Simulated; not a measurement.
## Generalised stacking fault on (112) of a Nb-Li solid solution (54 atoms): a reference run and its variants

The cell holds 54 atoms: 30 Nb and 24 Li. Its edges and angles: a = 8.820 Å, b = 4.801 Å, c = 25.149 Å, α = 90.0°, β = 89.4°, γ = 90.0°. It derives from Nb and Li. Bcc Nb lattice (a = 3.3949 Å, the value set for the mixture), cell with z along [112], 3 x 1 x 3 periods; the third cell vector is tilted by 0.083 of 1/2<111> (its sense, twinning or antitwinning, isn't checked) and lengthened by 0.2 Å, so the cell holds one fault; displaced by a Gaussian of 0.01 Å; 24 of 54 Nb sites given to Li at random (lattice constant by Vegard's rule between Nb and Li).

Geometry: as built.

Reference run: Kohn-Sham DFT, PBE, PAW (set soft_2), plane waves, cutoff 420 eV, k-mesh 2×4×1, cold smearing of 0.15 eV.

```
r.m.s. force component                           : 0.5171 eV/Å
pressure                                         : -10.51 GPa
spacing of highest filled and lowest empty level : 0.0028 eV
SCF cycles                                       : 9
time                                             : 61 s on 4 threads of Intel Xeon Platinum 8488C (Sapphire Rapids), shared host
```

Variants, in no order:
A. k-mesh 3×5×2
B. support functions medium
C. Γ point alone
D. cutoff 300 eV
E. dispersion D3(BJ)

Q: Order the variants from the smallest to the largest r.m.s. change of the forces.

B, D, E, A, C.

| variant | Δ force, r.m.s. (meV/Å) | share of r.m.s. force (%) |
| --- | --- | --- |
| B. support functions medium | 1.06 | 0.206 |
| D. cutoff 300 eV | 1.91 | 0.370 |
| E. dispersion D3(BJ) | 9.62 | 1.86 |
| A. k-mesh 3×5×2 | 25.1 | 4.86 |
| C. Γ point alone | 560 | 108 |

The cell is under 6 Å thick along one periodic direction, so every atom has periodic images of itself close by, which move with it and show among its neighbours and in g(r).

[Logs are printed without paths, hosts, clocks, repeated set-up lines and the standing remarks that a program may print on its own settings, such as how far it seeks lower states.]

[Hosts, paths, dates, database ids (printed as entryN), source tags and the programs' standing remarks are cut or masked in the printed files.]
